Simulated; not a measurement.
**SnI2 (1T monolayer): G0W0 under other settings**

A base run on SnI2 (1T monolayer), then changed inputs.

Method: G0W0 on PBE, plane waves, PAW.

Report form: the programs' logs are mostly left out.

In doubt: GW ran without a cut-off Coulomb interaction for the vacuum (step 4), so the values of those runs are not to be relied on.

**1. Set-up**

The cell holds 3 atoms: 1 Sn and 2 I. Its edges and angles: a = 4.575 Å, b = 4.575 Å, c = 30.600 Å, α = 90.0°, β = 90.0°, γ = 120.0°. Vacuum lies along c.

The structure was relaxed with PBE. The runs that relaxed it are not among those shown. Spin-orbit coupling is left out unless a step names it. The default PAW set here is soft_2. Its files were made with PBE. The Coulomb interaction is cut off across the vacuum.

**2. The base run: 3×3×1 mesh, 675 empty bands, screening to 66 eV**

Now the one-shot GW correction: screening in the RPA, then the self-energy of the levels asked for.

The input, input.yaml:

```yaml
crystal:
  lattice:
    - [4.575192308, 0.0, 0.0]
    - [-2.287596154, 3.962232766, 0.0]
    - [0.0, 0.0, 30.6]
  atoms:
    - { symbol: Sn, position: [0.0, 0.0, 0.5] }
    - { symbol: I, position: [0.3333333333, 0.6666666667, 0.5603230293] }
    - { symbol: I, position: [0.6666666667, 0.3333333333, 0.4396769707] }
  periodic: [true, true, false]
kpoints:
  mp_grid: { grid: [3, 3, 1] }
hamiltonian:
  xc: pbe
scf:
  occupations: { method: fixed }
gw:
  n_empty_bands: 675
  ecut_chi: 66.0
  qp_bands: [v2, c2]
  qp_kpoints: band_edges
  screening: { model: contour_deformation }
```

Launch:

```
$ dft run input.yaml --threads 3 --pin off --max-ram 92160MiB --backend cuda --events-out ev --progress --plain --runs-dir out --devices 1 --max-vram 13GiB
```

Wall time 16 s (1 × NVIDIA H100 80GB HBM3 (shared by 6 runs) with 3 threads of AMD EPYC 7R13 (Zen 3), shared host); peak memory 1.9 GiB; 19 s of CPU time.

This step gave:

* bands summed: 699
* plane waves in the screening matrix: 611
* q-points in the mesh: 9
* G0W0 gap on the mesh: 3.376 eV
* k of the valence top: 0.3333, 0.3333, 0
* k of the conduction bottom: 0, 0, 0
* starting gap on the mesh: 2.157 eV
* Z at the valence top: 0.7461
* Z at the conduction bottom: 0.7709
* least direct G0W0 gap on the computed points: 3.689 eV

The gap on the mesh goes from 2.16 eV to 3.38 eV, a correction of +1.22 eV. Between the two edge states, bare exchange in place of the xc potential would open the gap by 5.66 eV, and correlation takes back 4.44 eV.

**3. Variant: taller cell**

The cell differs from the one that the last finished run ended in (c 30.600 → 42.600 Å).

The input, input.yaml:

```yaml
crystal:
  lattice:
    - [4.575192308, 0.0, 0.0]
    - [-2.287596154, 3.962232766, 0.0]
    - [0.0, 0.0, 42.6]
  atoms:
    - { symbol: Sn, position: [0.0, 0.0, 0.5] }
    - { symbol: I, position: [0.3333333333, 0.6666666667, 0.5433306267] }
    - { symbol: I, position: [0.6666666667, 0.3333333333, 0.4566693733] }
  periodic: [true, true, false]
kpoints:
  mp_grid: { grid: [3, 3, 1] }
hamiltonian:
  xc: pbe
scf:
  occupations: { method: fixed }
gw:
  n_empty_bands: 940
  ecut_chi: 66.0
  qp_bands: [v2, c2]
  qp_kpoints: band_edges
  screening: { model: contour_deformation }
```

The job ended after 16 s (1 × NVIDIA H100 80GB HBM3 (shared by 6 runs) with 3 threads; peak memory 2.6 GiB; 20 s of CPU time).

The G0W0 gap on the mesh is 3.374 eV.

Against the base:

| setting | base | variant |
| --- | --- | --- |
| empty bands | 675 | 940 |
| cell height (Å) | 30.6 | 42.6 |

| quantity | variant | base |
| --- | --- | --- |
| starting gap on the mesh | 2.157 | 2.157 |
| G0W0 gap on the mesh | 3.374 | 3.376 |
| least direct G0W0 gap on the computed points | 3.689 | 3.689 |
| Z at the valence top | 0.746 | 0.746 |
| Z at the conduction bottom | 0.771 | 0.771 |

**4. Variant: repeated sheets, Coulomb interaction not cut**

The cell differs from the one that the last finished run ended in (c 42.600 → 11.700 Å).

The input, input.yaml:

```yaml
crystal:
  lattice:
    - [4.575192308, 0.0, 0.0]
    - [-2.287596154, 3.962232766, 0.0]
    - [0.0, 0.0, 11.7]
  atoms:
    - { symbol: Sn, position: [0.0, 0.0, 0.5] }
    - { symbol: I, position: [0.3333333333, 0.6666666667, 0.6577679229] }
    - { symbol: I, position: [0.6666666667, 0.3333333333, 0.3422320771] }
  periodic: [true, true, true]
kpoints:
  mp_grid: { grid: [3, 3, 1] }
hamiltonian:
  xc: pbe
scf:
  occupations: { method: fixed }
gw:
  n_empty_bands: 258
  ecut_chi: 66.0
  qp_bands: [v2, c2]
  qp_kpoints: band_edges
  screening: { model: contour_deformation }
```

Wall time 12 s (1 × NVIDIA H100 80GB HBM3 (shared by 6 runs) with 3 threads); peak memory 1.2 GiB; 6.7 s of CPU time.

Against the base:

| setting | base | variant |
| --- | --- | --- |
| empty bands | 675 | 258 |
| cell height (Å) | 30.6 | 11.7 |
| Coulomb cut-off | across the vacuum | none |

| quantity | variant | base |
| --- | --- | --- |
| starting gap on the mesh | 2.160 | 2.157 |
| G0W0 gap on the mesh | 3.239 | 3.376 |
| least direct G0W0 gap on the computed points | 3.548 | 3.689 |
| Z at the valence top | 0.745 | 0.746 |
| Z at the conduction bottom | 0.770 | 0.771 |

**5. Summary of results**

* base: 3.38 eV, 16 s
* taller cell: 3.37 eV, 16 s
* repeated sheets, Coulomb interaction not cut: 3.24 eV, 12 s

What this shows: Taller cell: the gap moves by −0.002 eV. The variant differs from the base in empty bands and cell height together, so the change can't be laid to one of them. Repeated sheets, Coulomb interaction not cut: the gap moves by −0.14 eV; such settings are too crude to quote. The variant differs from the base in empty bands, cell height and Coulomb cut-off together, so the change can't be laid to one of them. All runs here use a coarse mesh and modest cutoffs; they test settings and are not final values. The mesh in the plane is coarse for a sheet; gap and any exciton binding can still move on denser ones. The many-body steps are scalar-relativistic: spin-orbit coupling is not in them.

[Paths, hosts, dates, memory and timing lines, banners, echoed tables and standing remarks are left out of the program output.]

[Logs are printed without paths, hosts, clocks, repeated set-up lines and the standing remarks that a program may print on its own settings, such as how far it seeks lower states.]

[Runs of the session that timed out or met a known fault of the program may be left out.]

[Cells called generated may have been cut or substituted from an entry of the Crystallography Open Database or the Materials Project.]

[Hosts, paths, dates, database ids (printed as entryN), source tags and the programs' standing remarks are cut or masked in the printed files.]
